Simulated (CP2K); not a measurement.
Two runs for the F K edge of hydrogen fluoride. Run A: CP2K XAS_TDP, all-electron GAPW, PBEh(45%), aug-cc-pVTZ, TDA, no relativity. Run B differs in one setting.

First lines with a strength over 0.0015. A:

```
            atom  energy (eV)  states  strength, one atom
F1 (bonded to H)       681.07       1              0.0221
                       684.54       1              0.0105
                       685.66       2              0.0265
                       688.71       1              0.0017
                       690.57       1              0.0140
```

B:

```
            atom  energy (eV)  states  strength, one atom
F1 (bonded to H)       682.28       1              0.0219
                       685.74       1              0.0104
                       686.86       2              0.0264
                       689.90       1              0.0017
                       691.77       1              0.0139
```

Question: Which was it: the basis, GW2X switched on, the functional, scalar relativity switched on?

Scalar relativity switched on. Relativity shifts all lines of an element by nearly the same amount and keeps their strengths. Against PBEh(45%) in aug-cc-pVTZ, the leading line moves by +1.21 eV, to 682.28 eV.

Run times and hardware (CP2K, core-level spectrum, PBEh(45%), all-electron, FH, 2 atoms, basis aug-cc-pVTZ): 2 runs, 13 s each, on 2 threads of Arm Neoverse V1, shared host.

[Banner, clock and machine lines of the logs are left out without a mark of their own.]

[Logs are printed without paths, hosts, clocks, repeated set-up lines and the standing remarks that a program may print on its own settings, such as how far it seeks lower states.]

[Hosts, paths, dates, database ids (printed as entryN), source tags and the programs' standing remarks are cut or masked in the printed files.]
